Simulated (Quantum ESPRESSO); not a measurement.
# Band extrema and thermoelectric coefficients of CdSiN2 (invented, alpha-NaFeO2 type), part 2 of 7

Wanted: the gap, valleys, effective masses and constant-relaxation-time transport of CdSiN2 (invented, alpha-NaFeO2 type).

Quantum ESPRESSO 7.5; DFT PBE, scalar-relativistic, plane waves, GBRV ultrasoft pseudopotentials.

So far, gap on the ground-state mesh (eV): step 2 (a first look on a coarse mesh) 0.539.

### Step 3. Relaxation

Band edges move by tens of meV for each per cent of volume, so cell and ions are relaxed before anything is read from the bands.

relax.in

```
&CONTROL
  calculation   = 'vc-relax'
  prefix        = 'x'
  outdir        = './tmp'
  pseudo_dir    = './pseudo'
  tprnfor       = .true.
  tstress       = .true.
  forc_conv_thr = 2.0d-05
  etot_conv_thr = 1.0d-07
  nstep         = 40
/
&SYSTEM
  ibrav       = 0
  nat         = 4
  ntyp        = 3
  ecutwfc     = 45.0
  ecutrho     = 270.0
  occupations = 'fixed'
  nbnd        = 15
/
&ELECTRONS
  conv_thr         = 1.0d-11
  mixing_beta      = 0.7
  electron_maxstep = 100
/
&IONS
/
&CELL
  press_conv_thr = 0.1
/
ATOMIC_SPECIES
 Cd    112.4140  Cd.upf
 Si     28.0850  Si.upf
 N      14.0070  N.upf
CELL_PARAMETERS angstrom
     1.509672927    0.871610071    4.930571000
    -1.509672927    0.871610071    4.930571000
     0.000000000   -1.743220141    4.930571000
ATOMIC_POSITIONS crystal
 Cd     0.000000000   0.000000000   0.000000000
 Si     0.500000000   0.500000000   0.500000000
 N      0.250000000   0.250000000   0.250000000
 N      0.750000000   0.750000000   0.750000000
K_POINTS automatic
 12 12 12 0 0 0
```

Started as:

```bash
$ OMP_NUM_THREADS=1 mpirun -n 4 pw.x -nk 4 -in relax.in > relax.out
```

The log of the run:

```text
[banner, memory and clock lines left out]
Program PWSCF v.7.5

     Message from routine setup:
     using ibrav=0 with symmetry is DISCOURAGED, use correct ibrav instead

     G-vector sticks info

     bravais-lattice index     =            0
     lattice parameter (alat)  =       9.8826  a.u.
     unit-cell volume          =     262.6940 (a.u.)^3
     number of atoms/cell      =            4
     number of atomic types    =            3
     number of electrons       =        26.00
     number of Kohn-Sham states=           15
     kinetic-energy cutoff     =      45.0000  Ry
     charge density cutoff     =     270.0000  Ry
     scf convergence threshold =      1.0E-11
     mixing beta               =       0.7000
     number of iterations used =            8  plain     mixing
     energy convergence thresh.=      1.0E-07
     force convergence thresh. =      2.0E-05
     press convergence thresh. =      1.0E-01
     Exchange-correlation= SLA  PW   PBE  PBE
                           (   1   4   3   4   0   0   0)
     nstep                     =           40

     celldm(1)=   9.882626  celldm(2)=   0.000000  celldm(3)=   0.000000
     celldm(4)=   0.000000  celldm(5)=   0.000000  celldm(6)=   0.000000

     crystal axes: (cart. coord. in units of alat)
               a(1) = (   0.288675   0.166667   0.942809 )
               a(2) = (  -0.288675   0.166667   0.942809 )
               a(3) = (   0.000000  -0.333333   0.942809 )

     reciprocal axes: (cart. coord. in units 2 pi/alat)
               b(1) = (  1.732051  1.000000  0.353553 )
               b(2) = ( -1.732051  1.000000  0.353553 )
               b(3) = (  0.000000 -2.000000  0.353553 )

     PseudoPot. # 1 for Cd read from file:
     ./pseudo/Cd.upf
     Pseudo is Ultrasoft + core correction, Zval = 12.0
     Using radial grid of  889 points,  6 beta functions with:
                l(1) =   0
                l(2) =   0
                l(3) =   1
                l(4) =   1
                l(5) =   2
                l(6) =   2
     Q(r) pseudized with  6 coefficients,  rinner =    1.000   1.000   1.000
                                                       1.000   1.000

     PseudoPot. # 2 for Si read from file:
     ./pseudo/Si.upf
     Pseudo is Ultrasoft + core correction, Zval =  4.0
     Using radial grid of  899 points,  6 beta functions with:
                l(1) =   0
                l(2) =   0
                l(3) =   1
                l(4) =   1
                l(5) =   2
                l(6) =   2
     Q(r) pseudized with  8 coefficients,  rinner =    0.900   0.900   0.900
                                                       0.900   0.900

     PseudoPot. # 3 for N  read from file:
     ./pseudo/N.upf
     Pseudo is Ultrasoft + core correction, Zval =  5.0
     Using radial grid of  729 points,  4 beta functions with:
                l(1) =   0
                l(2) =   0
                l(3) =   1
                l(4) =   1
     Q(r) pseudized with  8 coefficients,  rinner =    0.900   0.900   0.900

     atomic species   valence    mass     pseudopotential
     Cd               12.00   112.41400     Cd( 1.00)
     Si                4.00    28.08500     Si( 1.00)
     N                 5.00    14.00700     N ( 1.00)

     12 Sym. Ops., with inversion, found

   Cartesian axes

     site n.     atom                  positions (alat units)
         1        Cd     tau(   1) = (   0.0000000   0.0000000   0.0000000  )
         2        Si     tau(   2) = (   0.0000000   0.0000000   1.4142136  )
         3        N      tau(   3) = (   0.0000000   0.0000000   0.7071068  )
         4        N      tau(   4) = (   0.0000000   0.0000000   2.1213203  )

     number of k points=   189

     Number of k-points >= 100: set verbosity='high' to print them.

     Dense  grid:    19705 G-vectors     FFT dimensions: (  54,  54,  54)

     Smooth grid:    10725 G-vectors     FFT dimensions: (  45,  45,  45)

     Initial potential from superposition of free atoms

     starting charge      25.4993, renormalised to      26.0000

     negative rho (up, down):  2.154E-02 0.000E+00
     Starting wfcs are   21 randomized atomic wfcs

     per-process dynamical memory:    49.4 Mb

     Self-consistent Calculation

     iteration #  1     ecut=    45.00 Ry     beta= 0.70
     Davidson diagonalization with overlap
     ethr =  1.00E-02,  avg # of iterations =  2.0

     negative rho (up, down):  2.173E-02 0.000E+00

     total energy              =    -164.07928398 Ry
     estimated scf accuracy    <       0.66207885 Ry

     iteration #  2     ecut=    45.00 Ry     beta= 0.70
     Davidson diagonalization with overlap
     ethr =  2.55E-03,  avg # of iterations =  3.1

     negative rho (up, down):  2.209E-02 0.000E+00

     total energy              =    -164.23632404 Ry
     estimated scf accuracy    <       0.93202199 Ry

     iteration #  3     ecut=    45.00 Ry     beta= 0.70
     Davidson diagonalization with overlap
     ethr =  2.55E-03,  avg # of iterations =  2.1

     negative rho (up, down):  2.240E-02 0.000E+00

     total energy              =    -164.39275192 Ry
     estimated scf accuracy    <       0.01839302 Ry

     iteration #  4     ecut=    45.00 Ry     beta= 0.70
     Davidson diagonalization with overlap
     ethr =  7.07E-05,  avg # of iterations =  2.8

     negative rho (up, down):  2.264E-02 0.000E+00

     total energy              =    -164.39981687 Ry
     estimated scf accuracy    <       0.00117385 Ry

     iteration #  5     ecut=    45.00 Ry     beta= 0.70
     Davidson diagonalization with overlap
     ethr =  4.51E-06,  avg # of iterations =  4.2

     negative rho (up, down):  2.268E-02 0.000E+00

     total energy              =    -164.40001751 Ry
     estimated scf accuracy    <       0.00026831 Ry

     iteration #  6     ecut=    45.00 Ry     beta= 0.70
     Davidson diagonalization with overlap
     ethr =  1.03E-06,  avg # of iterations =  3.1

     negative rho (up, down):  2.273E-02 0.000E+00

     total energy              =    -164.40004481 Ry
     estimated scf accuracy    <       0.00005763 Ry

     iteration #  7     ecut=    45.00 Ry     beta= 0.70
     Davidson diagonalization with overlap
     ethr =  2.22E-07,  avg # of iterations =  2.5

     negative rho (up, down):  2.275E-02 0.000E+00

     total energy              =    -164.40006211 Ry
     estimated scf accuracy    <       0.00000039 Ry

     iteration #  8     ecut=    45.00 Ry     beta= 0.70
     Davidson diagonalization with overlap
     ethr =  1.49E-09,  avg # of iterations =  7.7

     negative rho (up, down):  2.275E-02 0.000E+00

[...]
XML data file

     Final scf calculation at the relaxed structure.
     The G-vectors are recalculated for the final unit cell
     Results may differ from those at the preceding step.

     G-vector sticks info

     bravais-lattice index     =            0
     lattice parameter (alat)  =       9.8826  a.u.
     unit-cell volume          =     277.3090 (a.u.)^3
     number of atoms/cell      =            4
     number of atomic types    =            3
     number of electrons       =        26.00
     number of Kohn-Sham states=           15
     kinetic-energy cutoff     =      45.0000  Ry
     charge density cutoff     =     270.0000  Ry
     scf convergence threshold =      1.0E-13
     mixing beta               =       0.7000
     number of iterations used =            8  plain     mixing
     press convergence thresh. =      1.0E-01
     Exchange-correlation= SLA  PW   PBE  PBE
                           (   1   4   3   4   0   0   0)

     celldm(1)=   9.882626  celldm(2)=   0.000000  celldm(3)=   0.000000
     celldm(4)=   0.000000  celldm(5)=   0.000000  celldm(6)=   0.000000

     crystal axes: (cart. coord. in units of alat)
               a(1) = (   0.279501   0.161370   1.061669 )
               a(2) = (  -0.279501   0.161370   1.061669 )
               a(3) = (   0.000000  -0.322740   1.061669 )

     reciprocal axes: (cart. coord. in units 2 pi/alat)
               b(1) = (  1.788901  1.032823  0.313971 )
               b(2) = ( -1.788901  1.032823  0.313971 )
               b(3) = ( -0.000000 -2.065645  0.313971 )

     PseudoPot. # 1 for Cd read from file:
     ./pseudo/Cd.upf
     Pseudo is Ultrasoft + core correction, Zval = 12.0
     Using radial grid of  889 points,  6 beta functions with:
[...]
Q(r) pseudized with  6 coefficients,  rinner =    1.000   1.000   1.000
                                                       1.000   1.000

     PseudoPot. # 2 for Si read from file:
     ./pseudo/Si.upf
     Pseudo is Ultrasoft + core correction, Zval =  4.0
     Using radial grid of  899 points,  6 beta functions with:
[...]
l(3) =   1
                l(4) =   1
                l(5) =   2
                l(6) =   2
     Q(r) pseudized with  8 coefficients,  rinner =    0.900   0.900   0.900
                                                       0.900   0.900

     PseudoPot. # 3 for N  read from file:
     ./pseudo/N.upf
     Pseudo is Ultrasoft + core correction, Zval =  5.0
     Using radial grid of  729 points,  4 beta functions with:
                l(1) =   0
                l(2) =   0
                l(3) =   1
                l(4) =   1
     Q(r) pseudized with  8 coefficients,  rinner =    0.900   0.900   0.900

     atomic species   valence    mass     pseudopotential
     Cd               12.00   112.41400     Cd( 1.00)
     Si                4.00    28.08500     Si( 1.00)
     N                 5.00    14.00700     N ( 1.00)

     12 Sym. Ops., with inversion, found

   Cartesian axes

     site n.     atom                  positions (alat units)
         1        Cd     tau(   1) = (  -0.0000000  -0.0000000   0.0000000  )
         2        Si     tau(   2) = (  -0.0000000   0.0000000   1.5925031  )
         3        N      tau(   3) = (  -0.0000000   0.0000000   0.7176738  )
         4        N      tau(   4) = (   0.0000000   0.0000000   2.4673324  )

     number of k points=   189

     Number of k-points >= 100: set verbosity='high' to print them.

     Dense  grid:    20761 G-vectors     FFT dimensions: (  60,  60,  60)

     Smooth grid:    11331 G-vectors     FFT dimensions: (  48,  48,  48)

     Initial potential from superposition of free atoms

     starting charge      25.4993, renormalised to      26.0000

[...]
Starting wfcs are   21 randomized atomic wfcs

     per-process dynamical memory:    54.5 Mb

     Self-consistent Calculation

[...]
c_bands:  1 eigenvalues not converged
     c_bands:  1 eigenvalues not converged
[...]
total energy              =    -164.62449119 Ry
[...]
iteration # 11     ecut=    45.00 Ry     beta= 0.70
     Davidson diagonalization with overlap
     ethr =  1.03E-10,  avg # of iterations =  2.0

[...]
total energy              =    -164.62449120 Ry
     estimated scf accuracy    <          1.2E-09 Ry

     iteration # 12     ecut=    45.00 Ry     beta= 0.70
     Davidson diagonalization with overlap
     ethr =  4.43E-12,  avg # of iterations =  3.8

[...]
total energy              =    -164.62449120 Ry
     estimated scf accuracy    <          1.8E-09 Ry

     iteration # 13     ecut=    45.00 Ry     beta= 0.70
     Davidson diagonalization with overlap
     ethr =  4.43E-12,  avg # of iterations =  2.0

     negative rho (up, down):  2.288E-02 0.000E+00

     total energy              =    -164.62449120 Ry
     estimated scf accuracy    <          9.2E-11 Ry

     iteration # 14     ecut=    45.00 Ry     beta= 0.70
     Davidson diagonalization with overlap
     ethr =  3.53E-13,  avg # of iterations =  3.0

     negative rho (up, down):  2.288E-02 0.000E+00

     total energy              =    -164.62449120 Ry
     estimated scf accuracy    <          3.3E-11 Ry

     iteration # 15     ecut=    45.00 Ry     beta= 0.70
     Davidson diagonalization with overlap
     ethr =  1.28E-13,  avg # of iterations =  2.3

     negative rho (up, down):  2.288E-02 0.000E+00

     total energy              =    -164.62449120 Ry
     estimated scf accuracy    <          6.1E-12 Ry

     iteration # 16     ecut=    45.00 Ry     beta= 0.70
     Davidson diagonalization with overlap
     ethr =  1.00E-13,  avg # of iterations =  1.0

     negative rho (up, down):  2.288E-02 0.000E+00

     total energy              =    -164.62449120 Ry
     estimated scf accuracy    <          1.2E-12 Ry

     iteration # 17     ecut=    45.00 Ry     beta= 0.70
     Davidson diagonalization with overlap
     ethr =  1.00E-13,  avg # of iterations =  1.0

     negative rho (up, down):  2.288E-02 0.000E+00

     total energy              =    -164.62449120 Ry
     estimated scf accuracy    <          4.5E-13 Ry

     iteration # 18     ecut=    45.00 Ry     beta= 0.70
     Davidson diagonalization with overlap
     ethr =  1.00E-13,  avg # of iterations =  1.0

     negative rho (up, down):  2.288E-02 0.000E+00

     End of self-consistent calculation

     Number of k-points >= 100: set verbosity='high' to print the bands.

     highest occupied, lowest unoccupied level (ev):    12.6837   13.6554

!    total energy              =    -164.62449120 Ry
     estimated scf accuracy    <          2.5E-14 Ry

     The total energy is the sum of the following terms:
     one-electron contribution =      -3.68258537 Ry
     hartree contribution      =      26.38966708 Ry
     xc contribution           =     -54.79749385 Ry
     ewald contribution        =    -132.53407906 Ry

     convergence has been achieved in  18 iterations

     negative rho (up, down):  2.288E-02 0.000E+00

     Forces acting on atoms (cartesian axes, Ry/au):

     atom    1 type  1   force =     0.00000000    0.00000000    0.00000000
     atom    2 type  2   force =     0.00000000    0.00000000    0.00000000
     atom    3 type  3   force =     0.00000000   -0.00000000    0.00003256
     atom    4 type  3   force =    -0.00000000    0.00000000   -0.00003256

     Total force =     0.000046     Total SCF correction =     0.000000

     Computing stress (Cartesian axis) and pressure

     negative rho (up, down):  2.288E-02 0.000E+00
          total   stress  (Ry/bohr**3)                   (kbar)     P=        2.67
   0.00000974   0.00000000   0.00000000            1.43        0.00        0.00
   0.00000000   0.00000974  -0.00000000            0.00        1.43       -0.00
   0.00000000  -0.00000000   0.00003498            0.00       -0.00        5.15

     XML data file, charge density, pseudopotentials, collected wavefunctions
```

It took 7.9 min on 4 MPI ranks of Arm Neoverse V2, shared host; peak memory 0.11 GiB.

The steps of the relaxation:

```
step  energy less that of the first step (eV)  largest force (eV/Å)  volume (Å³)
   1                                   0.0000                7.1388        38.93
   2                                  -1.7020                3.2785        44.66
   3                                  -2.6596                1.1756        43.20
   4                                  -2.8755                1.9721        40.30
   5                                  -3.0330                0.0558        41.52
   6                                  -3.0481                0.0287        41.23
   7                                  -3.0497                0.0002        41.09
   8                                  -3.0497                0.0002        41.09
   9                                  -3.0497                0.0003        41.09
  10                                  -3.0535                0.0008        41.09
```

```
     cell as run  before  after   change
           a (Å)   5.230  5.803  +11.0 %
           b (Å)   5.230  5.803  +11.0 %
           c (Å)   5.230  5.803  +11.0 %
           α (°)   33.56  29.18  -13.0 %
           β (°)   33.56  29.18  -13.0 %
           γ (°)   33.56  29.18  -13.0 %
volume (Å³/atom)    9.73  10.27   +5.6 %
```

The atoms that moved most (Å, as changes of fractional coordinates times the final cell):

```
atom     dx     dy      dz  length
  N3  0.000  0.000  -0.411   0.411
  N4  0.000  0.000   0.411   0.411
```

This step gave:

```
free energy                  : -2239.8303 eV
energy per atom              : -559.9576 eV
volume per atom              : 10.27 Å³
pressure                     : 0.2670 GPa
gap on the ground-state mesh : 0.9717 eV
```

The relaxation ends with a largest force of 8.4e-4 eV/Å.

(Continued in part 3 of 7.)

[Launcher and loader lines and one remark on files are left out of these logs.]

[Logs are printed without paths, hosts, clocks, repeated set-up lines and the standing remarks that a program may print on its own settings, such as how far it seeks lower states.]

[Hosts, paths, dates, database ids (printed as entryN), source tags and the programs' standing remarks are cut or masked in the printed files.]
